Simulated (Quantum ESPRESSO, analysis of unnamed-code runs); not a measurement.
# Si (Fd-3m):O_i (0), modes by finite differences (Quantum ESPRESSO)

Aim: the highest vibrational modes at O_i in Si (Fd-3m), charge 0, from forces under small displacements. Model: a cell of 64 host atoms with 1 O put in.

Main program and level: Quantum ESPRESSO 7.5; Quantum ESPRESSO plane-wave DFT, LDA-PW92, JTH 2.0 LDA potentials; relaxation and finite-displacement force constants of a defect supercell.

## Step 1: Set-up

The cell holds 65 atoms: 64 Si and 1 O. Its edges and angles: a = 10.803 Å, b = 10.803 Å, c = 10.803 Å, α = 90.0°, β = 90.0°, γ = 90.0°. It derives from Si. Nearest the centre at fractional (0.438, 0.438, 0.562): O65 at 0.43 Å, Si57 at 1.18 Å, Si16 at 1.18 Å, Si61 at 2.94 Å, Si12 at 2.94 Å, Si27 at 2.95 Å, Si42 at 2.95 Å, Si38 at 2.95 Å.

The host's cell was relaxed beforehand at this level; the supercell's shortest repeat is 10.8 Å, and it is sampled at the zone centre.

## Step 2: Relaxation

Harmonic modes want a structure without forces; the start is slightly displaced and has no symmetry.

pw.in reads:

```
&CONTROL
  calculation = 'relax'
  prefix = 'pwscf'
  outdir = './tmp'
  pseudo_dir = './pseudo'
  tprnfor = .true.
  disk_io = 'low'
  nstep = 90
  forc_conv_thr = 0.00047
  etot_conv_thr = 0.0001
/
&SYSTEM
  ibrav = 0
  nat = 65
  ntyp = 2
  ecutwfc = 36
  ecutrho = 216
  nbnd = 139
  occupations = 'smearing'
  smearing = 'fd'
  degauss = 0.00073499
  nosym = .true.
/
&ELECTRONS
  conv_thr = 6d-08
  electron_maxstep = 100
  mixing_beta = 0.5
/
&IONS
  ion_dynamics = 'bfgs'
/
ATOMIC_SPECIES
Si    28.0850 Si.LDA_PW-JTH.UPF
O     15.9990 O.LDA_PW-JTH.UPF
CELL_PARAMETERS angstrom
  10.8028208190    0.0000000000    0.0000000000
   0.0000000000   10.8028208190    0.0000000000
   0.0000000000    0.0000000000   10.8028208190
ATOMIC_POSITIONS crystal
Si     0.0000017081    0.0004148160   -0.0003806476
Si    -0.0012366101    0.2493686777    0.2486230728
Si     0.2500835110    0.0018609240    0.2493165583
Si     0.2491384543    0.2506801585    0.0004955470
Si     0.1251463704    0.1237080207    0.1249593831
Si     0.1259654467    0.3731335229    0.3743645885
Si     0.3723601024    0.1232094430    0.3724427026
Si     0.3746735698    0.3732401173    0.1253766577
Si     0.0002176530   -0.0002595585    0.4965054131
Si    -0.0007479892    0.2499326552    0.7501573325
Si     0.2478753664   -0.0006633730    0.7486413006
Si     0.2488769083    0.2514730856    0.4988787169
Si     0.1249548428    0.1262279985    0.6241896555
Si     0.1248448989    0.3751533824    0.8750885627
Si     0.3732989779    0.1251057227    0.8768867620
Si     0.3728517490    0.3761932754    0.6251657262
Si    -0.0008906985    0.5027776308    0.0010584176
Si    -0.0016652441    0.7501034677    0.2508007486
Si     0.2497378711    0.5009482388    0.2499076390
Si     0.2509264907    0.7519974263   -0.0009381748
Si     0.1252820633    0.6243566853    0.1251767155
Si     0.1233515493    0.8741956245    0.3747275767
Si     0.3762479572    0.6265901708    0.3731622470
Si     0.3738966182    0.8758982424    0.1222334729
Si    -0.0006431235    0.4998649146    0.5017453983
Si     0.0009572554    0.7495456556    0.7494882227
Si     0.2496525971    0.5021154605    0.7494056761
Si     0.2495783318    0.7504895792    0.4998323071
Si     0.1247260657    0.6234530886    0.6249840021
Si     0.1243840758    0.8766191990    0.8759068305
Si     0.3749664760    0.6259280646    0.8745280822
Si     0.3764609050    0.8749925026    0.6258100417
Si     0.4982075609    0.0004813743   -0.0023441157
Si     0.4971738924    0.2495772259    0.2487504269
Si     0.7502277916    0.0031169034    0.2488451306
Si     0.7491336380    0.2502852088    0.0006845619
Si     0.6247550556    0.1247140603    0.1259753882
Si     0.6257219054    0.3735647140    0.3748900547
Si     0.8750489967    0.1235358204    0.3753607934
Si     0.8738087049    0.3763497401    0.1252676328
Si     0.5001240044   -0.0008206584    0.4998353071
Si     0.4972260769    0.2484290111    0.7505038126
Si     0.7470444288    0.0011755381    0.7475754993
Si     0.7510507513    0.2488260052    0.5010816495
Si     0.6251818292    0.1228660644    0.6267344758
Si     0.6270018482    0.3749086282    0.8746196601
Si     0.8747780205    0.1236459754    0.8765254165
Si     0.8742461803    0.3749289208    0.6238984871
Si     0.4991306811    0.4982258451    0.0017454737
Si     0.4997860454    0.7513412075    0.2500185016
Si     0.7490358025    0.4995463889    0.2492221045
Si     0.7500110514    0.7494789322   -0.0004164492
Si     0.6230858129    0.6238796733    0.1272967023
Si     0.6240679751    0.8735363631    0.3754683865
Si     0.8769540344    0.6229810491    0.3747104619
Si     0.8741223785    0.8725547783    0.1260204650
Si     0.4999674475    0.5000991989    0.4989553958
Si     0.5006314797    0.7492511715    0.7498015751
Si     0.7484611508    0.4983114094    0.7518544210
Si     0.7492958718    0.7504050058    0.4999530811
Si     0.6243874583    0.6242946829    0.6258748862
Si     0.6245808489    0.8747897165    0.8750308552
Si     0.8766336127    0.6259449073    0.8755312505
Si     0.8742174663    0.8730811002    0.6263184472
O      0.4664519372    0.4096946227    0.5632524199
K_POINTS gamma
```

Run with:

```bash
$ OMP_NUM_THREADS=1 mpirun -n 4 pw.x -in pw.in > pw.out
```

Output:

```text
[shortened: banners, details of potentials and solvers, and blank lines are left out]
     file Si.LDA_PW-JTH.UPF: wavefunction(s)  0S 0P renormalized
     file O.LDA_PW-JTH.UPF: wavefunction(s)  0S 2P 0P renormalized
     gamma-point specific algorithms are used
     bravais-lattice index     =            0
     lattice parameter (alat)  =      20.4144  a.u.
     unit-cell volume          =    8507.6207 (a.u.)^3
     number of atoms/cell      =           65
     number of atomic types    =            2
     number of electrons       =       262.00
     number of Kohn-Sham states=          139
     kinetic-energy cutoff     =      36.0000  Ry
     charge density cutoff     =     216.0000  Ry
     scf convergence threshold =      6.0E-08
     mixing beta               =       0.5000
     number of iterations used =            8  plain     mixing
     energy convergence thresh.=      1.0E-04
     force convergence thresh. =      4.7E-04
     Exchange-correlation= SLA PW NOGX NOGC
                           (   1   4   0   0   0   0   0)
     nstep                     =           90
     crystal axes: (cart. coord. in units of alat)
               a(1) = (   1.000000   0.000000   0.000000 )
               a(2) = (   0.000000   1.000000   0.000000 )
               a(3) = (   0.000000   0.000000   1.000000 )
     PseudoPot. # 1 for Si read from file:
     Si.LDA_PW-JTH.UPF
     Pseudo is Projector augmented-wave + core cor, Zval =  4.0
     Shape of augmentation charge: BESSEL
     PseudoPot. # 2 for O  read from file:
     O.LDA_PW-JTH.UPF
     Pseudo is Projector augmented-wave + core cor, Zval =  6.0
     Shape of augmentation charge: SINC**2
     atomic species   valence    mass     pseudopotential
     Si                4.00    28.08500     Si( 1.00)
     O                 6.00    15.99900     O ( 1.00)
     No symmetry found
     site n.     atom                  positions (alat units)
         1        Si     tau(   1) = (   0.0000017   0.0004148  -0.0003806  )
         2        Si     tau(   2) = (  -0.0012366   0.2493687   0.2486231  )
         3        Si     tau(   3) = (   0.2500835   0.0018609   0.2493166  )
         4        Si     tau(   4) = (   0.2491385   0.2506802   0.0004955  )
[...]
number of k points=     1  Fermi-Dirac smearing, width (Ry)=  0.0007
                       cart. coord. in units 2pi/alat
        k(    1) = (   0.0000000   0.0000000   0.0000000), wk =   2.0000000
     Dense  grid:   228028 G-vectors     FFT dimensions: (  96,  96,  96)
     Smooth grid:   124025 G-vectors     FFT dimensions: (  80,  80,  80)
     Check: negative core charge=   -0.000010
     starting charge     261.9677, renormalised to     262.0000
     Checking if some PAW data can be deallocated...
     Self-consistent Calculation
     iteration #  1     ecut=    36.00 Ry     beta= 0.50
     total energy              =   -2896.74533829 Ry
     estimated scf accuracy    <       2.99229677 Ry
     iteration #  2     ecut=    36.00 Ry     beta= 0.50
     total energy              =   -2896.88897014 Ry
     estimated scf accuracy    <       0.54400796 Ry
     iteration #  3     ecut=    36.00 Ry     beta= 0.50
     total energy              =   -2896.89716478 Ry
     estimated scf accuracy    <       0.18926257 Ry
[...]
estimated scf accuracy    <       0.00000055 Ry
[... 191 further cycles ...]
     iteration #  5     ecut=    36.00 Ry     beta= 0.50
     total energy              =   -2897.71118892 Ry
     estimated scf accuracy    <          3.5E-09 Ry
     iteration #  6     ecut=    36.00 Ry     beta= 0.50
     total energy              =   -2897.71118893 Ry
     estimated scf accuracy    <          7.6E-10 Ry
     iteration #  7     ecut=    36.00 Ry     beta= 0.50
     End of self-consistent calculation
          k = 0.0000 0.0000 0.0000 ( 15552 PWs)   bands (ev):
   -14.1489  -5.7397  -4.9902  -4.6938  -4.6936  -4.6668  -4.6662  -4.4749
    -4.3152  -3.7329  -3.7329  -3.7149  -3.7145  -3.7069  -3.6987  -3.6983
    -3.6748  -3.6683  -3.6668  -3.4878  -3.4520  -3.3894  -3.3886  -2.9058
    -2.8180  -1.5819  -1.5803  -1.5701  -1.5653  -1.5332  -1.4868  -1.4373
[...]
the Fermi energy is     6.5509 ev
!    total energy              =   -2897.71118893 Ry
     total all-electron energy =     -2897.711189 Ry
     estimated scf accuracy    <          2.8E-10 Ry
     smearing contrib. (-TS)   =      -0.00000000 Ry
     internal energy E=F+TS    =   -2897.71118893 Ry
     The total energy is F=E-TS. E is the sum of the following terms:
     one-electron contribution =     157.48768360 Ry
     hartree contribution      =      54.85267919 Ry
     xc contribution           =    -304.04983662 Ry
     ewald contribution        =    -553.98622702 Ry
     one-center paw contrib.   =   -2252.01548808 Ry
     convergence has been achieved in   7 iterations
     Forces acting on atoms (cartesian axes, Ry/au):
     atom    1 type  1   force =    -0.00013505   -0.00006669    0.00007939
     atom    2 type  1   force =     0.00005650   -0.00013521    0.00002500
     atom    3 type  1   force =     0.00006427    0.00003932   -0.00004240
     atom    4 type  1   force =     0.00002774   -0.00001118   -0.00004324
[...]
Total force =     0.001744     Total SCF correction =     0.000032
     Energy error            =      6.0E-06 Ry
     Gradient error          =      5.2E-04 Ry/Bohr
     number of scf cycles    =  23
     number of bfgs steps    =  22
     energy             old  =   -2897.7111829250 Ry
     energy             new  =   -2897.7111889306 Ry
     CASE: energy            _new < energy            _old
     new trust radius        =       0.0016730760 bohr
     new conv_thr            =       0.0000000006 Ry
ATOMIC_POSITIONS (crystal)
Si              -0.0007315563       -0.0002285683        0.0001124310
Si              -0.0020121969        0.2493221903        0.2518450561
Si               0.2522601004        0.0019027465        0.2502720007
Si               0.2478333587        0.2487364095        0.0025154102
[...]
Check: negative core charge=   -0.000010
     Self-consistent Calculation
     iteration #  1     ecut=    36.00 Ry     beta= 0.50
     total energy              =   -2897.71119317 Ry
     estimated scf accuracy    <       0.00000133 Ry
     iteration #  2     ecut=    36.00 Ry     beta= 0.50
     total energy              =   -2897.71119318 Ry
     estimated scf accuracy    <       0.00000059 Ry
     iteration #  3     ecut=    36.00 Ry     beta= 0.50
     total energy              =   -2897.71119326 Ry
     estimated scf accuracy    <       0.00000036 Ry
[...]
estimated scf accuracy    <       0.00000003 Ry
     iteration #  5     ecut=    36.00 Ry     beta= 0.50
     total energy              =   -2897.71119334 Ry
     estimated scf accuracy    <          5.8E-09 Ry
     iteration #  6     ecut=    36.00 Ry     beta= 0.50
     total energy              =   -2897.71119334 Ry
     estimated scf accuracy    <          8.5E-10 Ry
     iteration #  7     ecut=    36.00 Ry     beta= 0.50
     End of self-consistent calculation
          k = 0.0000 0.0000 0.0000 ( 15552 PWs)   bands (ev):
   -14.1462  -5.7398  -4.9897  -4.6936  -4.6934  -4.6667  -4.6661  -4.4755
    -4.3150  -3.7329  -3.7328  -3.7147  -3.7142  -3.7069  -3.6987  -3.6984
    -3.6746  -3.6682  -3.6668  -3.4886  -3.4522  -3.3894  -3.3886  -2.9057
    -2.8173  -1.5819  -1.5801  -1.5701  -1.5653  -1.5337  -1.4872  -1.4374
[...]
the Fermi energy is     6.5508 ev
!    total energy              =   -2897.71119335 Ry
     total all-electron energy =     -2897.711193 Ry
     estimated scf accuracy    <          4.3E-10 Ry
     smearing contrib. (-TS)   =      -0.00000000 Ry
     internal energy E=F+TS    =   -2897.71119335 Ry
     The total energy is F=E-TS. E is the sum of the following terms:
     one-electron contribution =     157.49902445 Ry
     hartree contribution      =      54.84730018 Ry
     xc contribution           =    -304.04961605 Ry
     ewald contribution        =    -553.99244618 Ry
     one-center paw contrib.   =   -2252.01545575 Ry
     convergence has been achieved in   7 iterations
     Forces acting on atoms (cartesian axes, Ry/au):
     atom    1 type  1   force =    -0.00004888   -0.00009040    0.00013592
     atom    2 type  1   force =     0.00002685   -0.00009666    0.00004608
     atom    3 type  1   force =     0.00001739   -0.00002943   -0.00009603
     atom    4 type  1   force =     0.00004380    0.00003433   -0.00000186
[...]
Total force =     0.001441     Total SCF correction =     0.000042
     Energy error            =      4.4E-06 Ry
     Gradient error          =      3.0E-04 Ry/Bohr
     bfgs converged in  24 scf cycles and  23 bfgs steps
     (criteria: energy <  1.0E-04 Ry, force <  4.7E-04 Ry/Bohr)
     End of BFGS Geometry Optimization
     Final energy             =   -2897.7111933451 Ry
Begin final coordinates
ATOMIC_POSITIONS (crystal)
Si              -0.0007315563       -0.0002285683        0.0001124310
Si              -0.0020121969        0.2493221903        0.2518450561
Si               0.2522601004        0.0019027465        0.2502720007
Si               0.2478333587        0.2487364095        0.0025154102
[...]
End final coordinates
   JOB DONE.
```

Wall time 8.1 min (4 MPI ranks of Arm Neoverse V1, shared host); peak memory 0.87 GiB.

Relaxation path (22 of 24):

```csv
step,energy less that of the first step (eV)
0,0.0000
1,-9.3344
2,-9.8073
3,-10.1872
4,-10.2634
5,-10.3184
7,-10.4215
8,-10.4426
9,-10.4651
10,-10.4781
11,-10.4828
12,-10.4870
13,-10.4905
14,-10.4932
15,-10.4949
16,-10.4963
18,-10.4981
19,-10.4984
20,-10.4986
21,-10.4987
22,-10.4988
23,-10.4988
```

The atoms that moved most (Å):

```
atom      dx      dy      dz  length
Si16  -0.189  -0.277   0.231   0.407
Si57   0.262   0.205  -0.223   0.400
Si38   0.124   0.074  -0.147   0.206
Si42  -0.038  -0.123   0.141   0.191
Si51   0.118   0.053  -0.107   0.167
Si15  -0.035  -0.117   0.095   0.155
Si61   0.082   0.109  -0.036   0.141
Si12  -0.091  -0.092   0.034   0.134
```

First to last step the energy falls by 10.499 eV; the largest move, 0.41 Å, is that of Si16 and 1 other atom alike.

## Step 3: Displaced atoms

Forces at +u and −u give one row of force constants by a central difference; the threshold is tighter, since small differences of forces are read.

5 atoms, the light atom and those nearest to it (Si16, Si38, Si42, Si57 and O65) are moved by ±0.015 Å along x, y and z, one at a time: 30 runs. The first:

pw.in reads:

```
&CONTROL
  calculation = 'scf'
  prefix = 'pwscf'
  outdir = './tmp'
  pseudo_dir = './pseudo'
  tprnfor = .true.
  disk_io = 'low'
/
&SYSTEM
  ibrav = 0
  nat = 65
  ntyp = 2
  ecutwfc = 36
  ecutrho = 216
  nbnd = 139
  occupations = 'smearing'
  smearing = 'fd'
  degauss = 0.00073499
  nosym = .true.
/
&ELECTRONS
  conv_thr = 1d-09
  electron_maxstep = 100
  mixing_beta = 0.5
  startingpot = 'file'
  startingwfc = 'file'
/
ATOMIC_SPECIES
Si    28.0850 Si.LDA_PW-JTH.UPF
O     15.9990 O.LDA_PW-JTH.UPF
CELL_PARAMETERS angstrom
  10.8028208190    0.0000000000    0.0000000000
   0.0000000000   10.8028208190    0.0000000000
   0.0000000000    0.0000000000   10.8028208190
ATOMIC_POSITIONS crystal
Si    -0.0007315563   -0.0002285683    0.0001124310
Si    -0.0020121969    0.2493221903    0.2518450561
[... 13 atom lines left out ...]
Si     0.3567474062    0.3505472989    0.6465918743
[... 6 atom lines left out ...]
Si     0.3735013597    0.6279463105    0.3723908203
[... 3 atom lines left out ...]
Si     0.2461832095    0.5008726869    0.7526319756
[... 29 atom lines left out ...]
Si     0.5241898015    0.5190686235    0.4783336432
[... 3 atom lines left out ...]
Si     0.6319408444    0.6344280824    0.6225011919
[... 3 atom lines left out ...]
O      0.4657204914    0.4098199210    0.5634733826
K_POINTS gamma
```

Output:

```text
[shortened: banners, details of potentials and solvers, and blank lines are left out]
[banner, memory and clock lines left out]
     file Si.LDA_PW-JTH.UPF: wavefunction(s)  0S 0P renormalized
     file O.LDA_PW-JTH.UPF: wavefunction(s)  0S 2P 0P renormalized
     gamma-point specific algorithms are used
     bravais-lattice index     =            0
     lattice parameter (alat)  =      20.4144  a.u.
     unit-cell volume          =    8507.6207 (a.u.)^3
     number of atoms/cell      =           65
     number of atomic types    =            2
     number of electrons       =       262.00
     number of Kohn-Sham states=          139
     kinetic-energy cutoff     =      36.0000  Ry
     charge density cutoff     =     216.0000  Ry
     scf convergence threshold =      1.0E-09
     mixing beta               =       0.5000
     number of iterations used =            8  plain     mixing
     Exchange-correlation= SLA PW NOGX NOGC
                           (   1   4   0   0   0   0   0)
[...]
./tmp/pwscf.save/charge-density
     Checking if some PAW data can be deallocated...
     Self-consistent Calculation
     iteration #  1     ecut=    36.00 Ry     beta= 0.50
     total energy              =   -2897.70972168 Ry
     estimated scf accuracy    <       0.00332706 Ry
     iteration #  2     ecut=    36.00 Ry     beta= 0.50
[...]
total energy              =   -2897.71098382 Ry
     estimated scf accuracy    <          2.1E-09 Ry
     iteration # 11     ecut=    36.00 Ry     beta= 0.50
[...]
k = 0.0000 0.0000 0.0000 ( 15552 PWs)   bands (ev):
   -14.2102  -5.7393  -5.0016  -4.6933  -4.6930  -4.6666  -4.6653  -4.4749
[...]
the Fermi energy is     6.5514 ev
!    total energy              =   -2897.71098382 Ry
[...]
estimated scf accuracy    <          4.4E-10 Ry
[...]
convergence has been achieved in  11 iterations
     Forces acting on atoms (cartesian axes, Ry/au):
     atom    1 type  1   force =    -0.00008738   -0.00006991    0.00010436
[...]
Total force =     0.019905     Total SCF correction =     0.000041
```

Elapsed: 22 s, on 4 MPI ranks; peak memory 0.69 GiB.

Force on O65 when it is itself moved (eV/Å):

| move | Fx | Fy | Fz |
| --- | --- | --- | --- |
| −x | 0.3123 | 0.2554 | -0.2711 |
| +x | -0.3057 | -0.2491 | 0.2644 |
| −y | 0.2467 | 0.3004 | -0.2619 |
| +y | -0.2577 | -0.3117 | 0.2756 |
| −z | -0.2686 | -0.2708 | 0.2810 |
| +z | 0.2668 | 0.2666 | -0.2770 |

The 30 runs took 11 min together.

## Step 4: The modes

The force constants among the moved atoms are symmetrised, corrected on the diagonal by the sum over all atoms, weighted by the masses and diagonalised.

Frequencies (cm⁻¹): 121, 177, 187, 245, 258, 346, 349, 387, 390, 392, 395, 480, 481, 601, 1078.

The highest, neighbours within 1.3 cm⁻¹ together:

| mode (cm⁻¹) | modes | mostly on | share |
| --- | --- | --- | --- |
| 1078 | 1 | O65 | 0.79 |
| 601 | 1 | 2 Si atoms | 0.92 |
| 480 | 2 | 4 Si atoms | 1.00 |
| 395 | 1 | 4 Si atoms | 1.00 |
| 392 | 1 | 4 Si atoms | 0.99 |
| 390 | 1 | 2 Si atoms | 0.96 |
| 387 | 1 | 4 Si atoms | 0.99 |
| 349 | 1 | 4 Si atoms | 1.00 |

With one mass changed (modes that lie mostly on that atom and can be followed):

```csv
atom,new mass (u),mode (cm⁻¹),with the new mass (cm⁻¹),old over new
O65,17.999,1078,1030,1.047
O65,17.999,177,168,1.050
O65,17.999,121,114,1.059
```

## Step 5: What came out

```yaml
atoms_displaced: 5
highest_modes: 1078, 601, 480 (2 modes), 395 cm⁻¹
highest_mode_lies_on: O65, share 0.79
```

What this shows: The highest mode lies at 1078 cm⁻¹, with a share of 0.79 on O65. In the relaxed cell the nearest neighbours of O65 are Si16 at 1.62 Å, Si57 at 1.62 Å and Si42 at 2.87 Å. A mass of 18.00 u on O65 moves the 1078 cm⁻¹ mode to 1030 cm⁻¹, a ratio of 1.047 against 1.061 for the atom alone on a fixed wall. The host's spectrum isn't part of this session; modes inside it are discrete here only because the other atoms are held. The runs told in this session's steps took 19 min of wall time together, on 4 MPI ranks. Limits: harmonic modes at zero temperature, one cell at the zone centre, and LDA-PW92's own bond lengths, which move frequencies by a few per cent; hydrogen in a bridge or a short hydrogen bond is strongly anharmonic, and modes on the outer displaced atoms depend on the cut.

[Logs are printed without paths, hosts, clocks, repeated set-up lines and the standing remarks that a program may print on its own settings, such as how far it seeks lower states.]

[Hosts, paths, dates, database ids (printed as entryN), source tags and the programs' standing remarks are cut or masked in the printed files.]
